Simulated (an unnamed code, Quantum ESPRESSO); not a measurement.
# ZnSe (Stilleite): third-order response, part 2 of 3

Wanted: vibrational spectra of ZnSe (Stilleite) from linear and non-linear response.

Quantum ESPRESSO 8.0 development, patched; DFT LDA, scalar-relativistic, plane waves, PseudoDojo norm-conserving pseudopotentials.

So far. Step 2 (A probe with smearing): A gap of 1.0 eV opens on this mesh, so the crystal is taken as an insulator; the start stands at -3.4 GPa. Step 4 (Self-consistent run for the response): The cell stands at 0 GPa, close enough for phonons. The relaxed cell has a = 5.566 Å (conventional setting).

### 5. Zone-centre response

At q = 0 one unit cell holds all displacements; symmetry groups them into irreducible representations that are solved one by one. The response to a field gives ε∞ and the Born charges, which polar modes need. Third-order response adds the Raman tensors.

File ph.in:

```
phonons
&inputph
   prefix = 'x'
   outdir = './tmp'
   fildyn = 'g.dyn'
   tr2_ph = 1.0d-18
   epsil = .true.
   lraman = .true.
   elop = .true.
/
0.000000000000 0.000000000000 0.000000000000
```

Started as:

```
OMP_NUM_THREADS=1 mpirun -n 8 ph.x -nk 8 -in ph.in > ph.out
```

Output:

```text
[banners, grids, parts of the stress and lines that vanish by symmetry left out]
[banner, memory and clock lines left out]
Program PHONON v.8.0dev

     Dynamical matrices for q-points given in input
     (   1q-points):
       N         xq(1)         xq(2)         xq(3)
       1   0.000000000   0.000000000   0.000000000

     ./tmp/x.save/

     IMPORTANT: XC functional enforced from input :
     Exchange-correlation= PW
                           (   1   4   0   0   0   0   0)
     Any further DFT definition will be discarded
     Please, verify this is what you really want

     ./tmp/x.save/Zn.upf is read, which differs from the file in pseudo_dir

     In this copy of Zn.upf noise was removed from the local potential

     G-vector sticks info

     Reading collected, re-writing distributed wavefunctions in ./tmp/

     Number and degeneracy of irreps per q-point
       N         xq(1)         xq(2)         xq(3)   N irreps
       1   0.000000000   0.000000000   0.000000000       2
        3   3

     Calculation of q =    0.0000000   0.0000000   0.0000000

     phonons

     bravais-lattice index     =            0
     lattice parameter (alat)  =       7.4378  a.u.
     unit-cell volume          =     290.9479 (a.u.)^3
     number of atoms/cell      =            2
     number of atomic types    =            2
     kinetic-energy cut-off    =      86.0000  Ry
     charge density cut-off    =     344.0000  Ry
     convergence threshold     =      1.0E-18
     beta                      =       0.7000
     number of iterations used =            4
     Exchange-correlation= PW
                           (   1   4   0   0   0   0   0)

     celldm(1)=    7.43778  celldm(2)=    0.00000  celldm(3)=    0.00000
     celldm(4)=    0.00000  celldm(5)=    0.00000  celldm(6)=    0.00000

     crystal axes: (cart. coord. in units of alat)
               a(1) = ( -0.7071  0.0000  0.7071 )
               a(2) = (  0.0000  0.7071  0.7071 )
               a(3) = ( -0.7071  0.7071  0.0000 )

     reciprocal axes: (cart. coord. in units 2 pi/alat)
               b(1) = ( -0.7071 -0.7071  0.7071 )
               b(2) = (  0.7071  0.7071  0.7071 )
               b(3) = ( -0.7071  0.7071 -0.7071 )

     Atoms inside the unit cell:

     Cartesian axes

     site n.  atom      mass           positions (alat units)
        1  Zn     65.3800   tau(    1) = (    0.00000    0.00000    0.00000  )
        2  Se     78.9710   tau(    2) = (   -0.35355    0.35355    0.35355  )

     Computing dynamical matrix for
                    q = (   0.0000000   0.0000000   0.0000000 )

     25 Sym.Ops. (with q -> -q+G )

     G cutoff =  482.0427  (  31283 G-vectors)     FFT grid: ( 45, 45, 45)
     number of k points=    72
                       cart. coord. in units 2pi/alat
        k(    1) = (   0.0000000   0.0000000   0.0000000), wk =   0.0011574
        k(    2) = (  -0.0589256   0.0589256  -0.0589256), wk =   0.0092593
        k(    3) = (  -0.1178511   0.1178511  -0.1178511), wk =   0.0092593
        [... further k-points left out ...]

     PseudoPot. # 1 for Zn read from file:
     ./pseudo/Zn.upf
     Pseudo is Norm-conserving + core correction, Zval = 20.0

     PseudoPot. # 2 for Se read from file:
     ./pseudo/Se.upf
     Pseudo is Norm-conserving + core correction, Zval = 16.0

     Mode symmetry, T_d (-43m)  point group:

     Electric field:
     Dielectric constant
     Born effective charges as d Force / d E
     Raman tensor
     Electro-optic tensor

     Atomic displacements:
     There are    2 irreducible representations

     Representation     1      3 modes -  To be done

     Representation     2      3 modes -  To be done

     Alpha used in Ewald sum =   2.8000

     Electric Fields Calculation

     The passes end when |ddv_scf|^2 is under  6.1E-20 (on this mesh; tr2_ph alone asks  1.0E-18)

      iter #   1   av.it.:   8.7
      thresh= 1.000E-02 alpha_mix =  0.700 |ddv_scf|^2 =  1.394E-07

      [... iterations left out ...]
      iter #   8   av.it.:  17.4
      thresh= 4.298E-10 alpha_mix =  0.700 |ddv_scf|^2 =  5.616E-20

     End of electric fields calculation

          Dielectric constant in cartesian axis

          (       7.638005906      -0.000000000      -0.000000000 )
          (      -0.000000000       7.638005906      -0.000000000 )
          (      -0.000000000      -0.000000000       7.638005906 )

          Effective charges (d Force / dE) in cartesian axis without acoustic sum rule applied (asr)

           atom    1  Zn    Mean Z*:        1.96843
      Ex  (        1.96843        0.00000        0.00000 )
      Ey  (        0.00000        1.96843        0.00000 )
      Ez  (        0.00000        0.00000        1.96843 )
           atom    2  Se    Mean Z*:       -1.97298
      Ex  (       -1.97298        0.00000        0.00000 )
      Ey  (        0.00000       -1.97298        0.00000 )
      Ez  (        0.00000        0.00000       -1.97298 )

          Effective charges Sum: Mean:       -0.00454
             -0.00454        0.00000        0.00000
              0.00000       -0.00454        0.00000
              0.00000        0.00000       -0.00454

          Effective charges (d Force / dE) in cartesian axis with asr applied:
           atom    1  Zn    Mean Z*:        1.97071
      E*x (        1.97071        0.00000       -0.00000 )
      E*y (        0.00000        1.97071        0.00000 )
      E*z (       -0.00000       -0.00000        1.97071 )
           atom    2  Se    Mean Z*:       -1.97071
      E*x (       -1.97071        0.00000        0.00000 )
      E*y (       -0.00000       -1.97071       -0.00000 )
      E*z (        0.00000        0.00000       -1.97071 )

     Calling punch_plot_e
     Writing on file  drho

     Computing Pc [DH,Drho] |psi>

     Derivative coefficient:  0.001000    Threshold: 1.00E-12
     Message from routine dhdrhopsi:
     some bands at k + dk did not converge to eth_ns: the Raman tensors may be inaccurate, compare with a run at another eth_ns or dek
     Non-scf  u_k: avg # of iterations = 20.1
     Non-scf Du_k: avg # of iterations = 43.1

          Dielectric constant from finite-differences

          (       7.637762935      -0.000000000       0.000000000 )
          (      -0.000000000       7.637762935       0.000000000 )
          (       0.000000000       0.000000000       7.637762935 )

              Electro-optic tensor is defined as
            the derivative of the dielectric tensor
              with respect to one electric field
                 units are Rydberg a.u.

            to obtain the static chi^2 multiply by 1/2

            to convert to pm/Volt multiply per 2.7502

          Electro-optic tensor in cartesian axis:

          (      -0.000000000       0.000000000      -0.000000000 )
          (       0.000000000       0.000000000     -46.862356789 )
          (      -0.000000000     -46.862356789      -0.000000000 )

          (      -0.000000000       0.000000000     -46.862356789 )
          (       0.000000000       0.000000000      -0.000000000 )
          (     -46.862356789      -0.000000000       0.000000000 )

          (      -0.000000000     -46.862356789      -0.000000000 )
          (     -46.862356789       0.000000000       0.000000000 )
          (      -0.000000000      -0.000000000      -0.000000000 )

          Electro-optic tensor: contribution #   1

          (      -0.000000000      -0.000000000      -0.000000000 )
          (      -0.000000000      -0.000000000     -46.562602368 )
          (      -0.000000000     -46.562602368      -0.000000000 )

          (      -0.000000000      -0.000000000     -46.562602368 )
          (      -0.000000000       0.000000000       0.000000000 )
          (     -46.562602368       0.000000000      -0.000000000 )

          (      -0.000000000     -46.562602368      -0.000000000 )
          (     -46.562602368       0.000000000      -0.000000000 )
          (      -0.000000000       0.000000000       0.000000000 )

          Electro-optic tensor: contribution #   2

          (       0.000000000      -0.000000000       0.000000000 )
          (      -0.000000000      -0.000000000      -0.299754421 )
          (       0.000000000      -0.299754421       0.000000000 )

          (      -0.000000000      -0.000000000      -0.299754421 )
          (      -0.000000000      -0.000000000      -0.000000000 )
          (      -0.299754421       0.000000000      -0.000000000 )

          (       0.000000000      -0.299754421       0.000000000 )
          (      -0.299754421      -0.000000000       0.000000000 )
          (       0.000000000       0.000000000       0.000000000 )

     Computing Second order response

      iter #   1   av.it.:  14.1
      thresh= 1.000E-02 alpha_mix =  0.700 |ddv_scf|^2 =  2.266E-06

      [... iterations left out ...]
      iter #  14   av.it.:  18.7
      thresh= 1.509E-11 alpha_mix =  0.700 |ddv_scf|^2 =  1.793E-21

          Raman tensor (au^-1) in cartesian axis

           atom      1
          (      -0.000000000       0.000000000       0.000000000 )
          (       0.000000000       0.000000000       0.171613748 )
          (       0.000000000       0.171613748       0.000000000 )

          (       0.000000000       0.000000000       0.171613748 )
          (       0.000000000       0.000000000      -0.000000000 )
          (       0.171613748      -0.000000000       0.000000000 )

          (      -0.000000000       0.171613748      -0.000000000 )
          (       0.171613748       0.000000000      -0.000000000 )
          (       0.000000000      -0.000000000       0.000000000 )

           atom      2
          (       0.000000000      -0.000000000       0.000000000 )
          (      -0.000000000      -0.000000000      -0.173463148 )
          (       0.000000000      -0.173463148      -0.000000000 )

          (      -0.000000000      -0.000000000      -0.173463148 )
          (      -0.000000000      -0.000000000      -0.000000000 )
          (      -0.173463148      -0.000000000      -0.000000000 )

          (       0.000000000      -0.173463148       0.000000000 )
          (      -0.173463148      -0.000000000       0.000000000 )
          (       0.000000000       0.000000000      -0.000000000 )

     Raman tensor (A^2)

     atom #    1    pol.  1
     -0.655714254378E-16      0.655714254378E-16      0.470316899174E-14
      0.110559542581E-15      0.699756296604E-14      0.111265275223E+01
      0.605281250603E-14      0.111265275223E+01      0.533300263174E-14
     atom #    1    pol.  2
      0.438443067118E-14      0.294333511707E-15      0.111265275223E+01
      0.204357277421E-15      0.155547659724E-15     -0.429445443689E-14
[...]
atom #    1    pol.  3
[...]
atom #    2    pol.  1
[...]
atom #    2    pol.  2
[...]
atom #    2    pol.  3
[...]
0.170697553790E-14      0.117226395926E-14     -0.117226395926E-14

     Representation #   1 modes #   1   2   3

     Self-consistent Calculation

     The passes end when |ddv_scf|^2 is under  6.1E-20 (on this mesh; tr2_ph alone asks  1.0E-18)

      iter #   1   av.it.:  10.5
      thresh= 1.000E-02 alpha_mix =  0.700 |ddv_scf|^2 =  4.900E-06

      [... iterations left out ...]
      iter #  10   av.it.:  17.3
      thresh= 5.864E-11 alpha_mix =  0.700 |ddv_scf|^2 =  4.731E-21

     End of self-consistent calculation

     Convergence has been achieved

     Representation #   2 modes #   4   5   6

     Self-consistent Calculation

     The passes end when |ddv_scf|^2 is under  6.1E-20 (on this mesh; tr2_ph alone asks  1.0E-18)

      iter #   1   av.it.:  11.5
      thresh= 1.000E-02 alpha_mix =  0.700 |ddv_scf|^2 =  9.528E-06

      [... iterations left out ...]
      iter #  10   av.it.:  17.5
      thresh= 2.600E-11 alpha_mix =  0.700 |ddv_scf|^2 =  1.788E-21

     End of self-consistent calculation

     Convergence has been achieved

     Number of q in the star =    1
     List of q in the star:
          1   0.000000000   0.000000000   0.000000000

          Dielectric constant in cartesian axis

          (       7.638005906      -0.000000000      -0.000000000 )
          (      -0.000000000       7.638005906      -0.000000000 )
          (      -0.000000000      -0.000000000       7.638005906 )

          Effective charges (d Force / dE) in cartesian axis without acoustic sum rule applied (asr)

           atom    1  Zn    Mean Z*:        1.96843
      Ex  (        1.96843        0.00000        0.00000 )
      Ey  (        0.00000        1.96843        0.00000 )
      Ez  (        0.00000        0.00000        1.96843 )
           atom    2  Se    Mean Z*:       -1.97298
      Ex  (       -1.97298        0.00000        0.00000 )
      Ey  (        0.00000       -1.97298        0.00000 )
      Ez  (        0.00000        0.00000       -1.97298 )

          Effective charges Sum: Mean:       -0.00454
             -0.00454        0.00000        0.00000
              0.00000       -0.00454        0.00000
              0.00000        0.00000       -0.00454

          Effective charges (d Force / dE) in cartesian axis with asr applied:
           atom    1  Zn    Mean Z*:        1.97071
      E*x (        1.97071        0.00000       -0.00000 )
      E*y (        0.00000        1.97071        0.00000 )
      E*z (       -0.00000       -0.00000        1.97071 )
           atom    2  Se    Mean Z*:       -1.97071
      E*x (       -1.97071        0.00000        0.00000 )
      E*y (       -0.00000       -1.97071       -0.00000 )
      E*z (        0.00000        0.00000       -1.97071 )

     Diagonalizing the dynamical matrix

     q = (    0.000000000   0.000000000   0.000000000 )

 **************************************************************************
     freq (    1) =      -0.033185 [THz] =      -1.106925 [cm-1]
     freq (    2) =      -0.033185 [THz] =      -1.106925 [cm-1]
     freq (    3) =      -0.033185 [THz] =      -1.106925 [cm-1]
     freq (    4) =       6.557355 [THz] =     218.729830 [cm-1]
     freq (    5) =       6.557355 [THz] =     218.729830 [cm-1]
     freq (    6) =       6.557355 [THz] =     218.729830 [cm-1]
 **************************************************************************

     Mode symmetry, T_d (-43m)  point group:

     freq (   1-   3) =         -1.1  [cm-1]   --> T_2  G_15 P_4   I+R
     freq (   4-   6) =        218.7  [cm-1]   --> T_2  G_15 P_4   I+R
```

This step gave:

| Property | Result |
| --- | --- |
| miss of the charge sum rule | 0.004550 e |
| largest acoustic frequency at the zone centre before the sum rule | -1.11 cm⁻¹ |
| highest optical zone-centre mode (no LO-TO term) | 218.7 cm⁻¹ |
| lowest optical zone-centre mode | 218.7 cm⁻¹ |
| mean high-frequency dielectric constant | 7.638 |
| largest Born charge in size (third of the trace) | 1.973 e |

Born charge (rows field, columns displacement), before the sum rule (e), principal values of the symmetric part by kind of site:

| atom | atoms with these values | low | middle | high | mean |
| --- | --- | --- | --- | --- | --- |
| Zn1 | 1 | 1.97 | 1.97 | 1.97 | 1.97 |
| Se2 | 1 | -1.97 | -1.97 | -1.97 | -1.97 |

In full for Zn1:

```
1.97 0.00 0.00
0.00 1.97 0.00
0.00 0.00 1.97
```

High-frequency dielectric tensor:

```
7.64 0.00 0.00
0.00 7.64 0.00
0.00 0.00 7.64
```

The acoustic modes at Γ come out as far as 1.1 cm⁻¹ from zero, where they should vanish, a small numerical error; the Born charges miss their sum rule by 0.0046 e, which is good.

### 6. Modes with the sum rule

A rigid shift of the crystal must cost nothing, but grids and finite bases break this; the acoustic sum rule is imposed before the matrix is diagonalised again. With Born charges the intensities follow, and the static dielectric tensor.

File dynmat.in:

```
&input
   fildyn = 'g.dyn'
   asr = 'simple'
   fileig = 'dynmat.eig'
   lperm = .true.
/
```

Started as:

```
dynmat.x -in dynmat.in > dynmat.out
```

Output:

```text
[banner, memory and clock lines left out]
Program DYNMAT v.8.0dev

     Reading Dynamical Matrix from file g.dyn
     ...Force constants read
     ...epsilon and Z* read
     ...Raman cross sections read
     A direction for q was not specified:TO-LO splitting will be absent

     Polarizability (A^3 units)
     multiply by 0.311268 for Clausius-Mossotti correction (not under assume_isolated = 'mt')
        22.774368   -0.000000   -0.000000
        -0.000000   22.774368   -0.000000
        -0.000000   -0.000000   22.774368

     IR activities are in (D/A)^2/amu units
     Raman activities are in A^4/amu units
     multiply Raman by 0.009387 for Clausius-Mossotti correction (not under assume_isolated = 'mt')

# mode   [cm-1]    [THz]      IR          Raman   depol.fact
    1      0.00    0.0000    0.0000         0.0000    0.7500
    2      0.00    0.0000    0.0000         0.0000    0.7500
    3      0.00    0.0000    0.0000         0.0000    0.7500
    4    218.73    6.5574    2.5051         0.7340    0.7500
    5    218.73    6.5574    2.5051         0.7340    0.7500
    6    218.73    6.5574    2.5051         0.7340    0.7500

Electronic dielectric permittivity tensor (relative, adimensional)
         7.638006   -0.000000   -0.000000
        -0.000000    7.638006   -0.000000
        -0.000000   -0.000000    7.638006

 ... with zone-center polar mode contributions
        10.228197    0.000000    0.000000
         0.000000   10.228197    0.000000
         0.000000    0.000000   10.228197
```

This step gave:

```yaml
mean_static_dielectric_constant: 10.23
```

Unit eigenvectors of the mass-weighted matrix after the sum rule; no LO-TO term. Modes at Γ, with each element's share of the kinetic energy:

| mode | frequency (cm⁻¹) | symmetry | Zn % | Se % |
| --- | --- | --- | --- | --- |
| 1 | 0.0 | acoustic | 45 | 55 |
| 2 | 0.0 | acoustic | 45 | 55 |
| 3 | 0.0 | acoustic | 45 | 55 |
| 4 | 218.7 | T2 | 55 | 45 |
| 5 | 218.7 | T2 | 55 | 45 |
| 6 | 218.7 | T2 | 55 | 45 |

Displacements in mode 5 (218.7 cm⁻¹), the largest set to 1:
```
Zn1  0.00  0.00  1.00
Se2  0.00  0.00 -0.83
```

Degenerate modes summed, no LO-TO term. Infrared lines, with heights relative to the strongest:

| position (cm⁻¹) | lines merged | label | IR intensity, relative |
| --- | --- | --- | --- |
| 219 | 3 | T2 | 100 |

Degenerate modes summed. Raman lines, with heights relative to the strongest:

| position (cm⁻¹) | lines merged | label | Raman activity, relative |
| --- | --- | --- | --- |
| 219 | 3 | T2 | 100 |

Static dielectric tensor (ions relaxed, fixed cell):

```
10.23  0.00  0.00
 0.00 10.23  0.00
 0.00  0.00 10.23
```

The rule moves no optical mode by more than 0.1 cm⁻¹.

### 7. Sum rules set otherwise (asr no)

Without the rule the raw error of the acoustic modes shows.

File dynmat.in:

```
&input
   fildyn = 'g.dyn'
   asr = 'no'
   fileig = 'dynmat.eig'
   lperm = .true.
/
```

Started as:

```
dynmat.x -in dynmat.in > dynmat.out
```

Output:

```text
[banner, memory and clock lines left out]
Program DYNMAT v.8.0dev

     Reading Dynamical Matrix from file g.dyn
     ...Force constants read
     ...epsilon and Z* read
     ...Raman cross sections read
     A direction for q was not specified:TO-LO splitting will be absent

     Polarizability (A^3 units)
     multiply by 0.311268 for Clausius-Mossotti correction (not under assume_isolated = 'mt')
        22.774368   -0.000000   -0.000000
        -0.000000   22.774368   -0.000000
        -0.000000   -0.000000   22.774368

     IR activities are in (D/A)^2/amu units
     Raman activities are in A^4/amu units
     multiply Raman by 0.009387 for Clausius-Mossotti correction (not under assume_isolated = 'mt')

# mode   [cm-1]    [THz]      IR          Raman   depol.fact
    1     -1.11   -0.0332    0.0000         0.0000    0.7500
    2     -1.11   -0.0332    0.0000         0.0000    0.7500
    3     -1.11   -0.0332    0.0000         0.0000    0.7500
    4    218.73    6.5574    2.5045         0.7340    0.7500
    5    218.73    6.5574    2.5045         0.7340    0.7500
    6    218.73    6.5574    2.5045         0.7340    0.7500

Electronic dielectric permittivity tensor (relative, adimensional)
         7.638006   -0.000000   -0.000000
        -0.000000    7.638006   -0.000000
        -0.000000   -0.000000    7.638006

 ... with zone-center polar mode contributions
        10.227672    0.000000    0.000000
         0.000000   10.227672    0.000000
         0.000000    0.000000   10.227672
```

Zone-centre frequencies as printed; negative means imaginary. Modes:

| mode | frequency (cm⁻¹) |
| --- | --- |
| 1 | -1.11 |
| 2 | -1.11 |
| 3 | -1.11 |
| 4 | 218.7 |
| 5 | 218.7 |
| 6 | 218.7 |

Against the first rule no mode moves by more than 1.2 cm⁻¹.

(Continued in part 3 of 3.)

[Host names and launcher messages were left out of these logs when they were recorded.]

[Logs are printed without paths, hosts, clocks, repeated set-up lines and the standing remarks that a program may print on its own settings, such as how far it seeks lower states.]

[Hosts, paths, dates, database ids (printed as entryN), source tags and the programs' standing remarks are cut or masked in the printed files.]
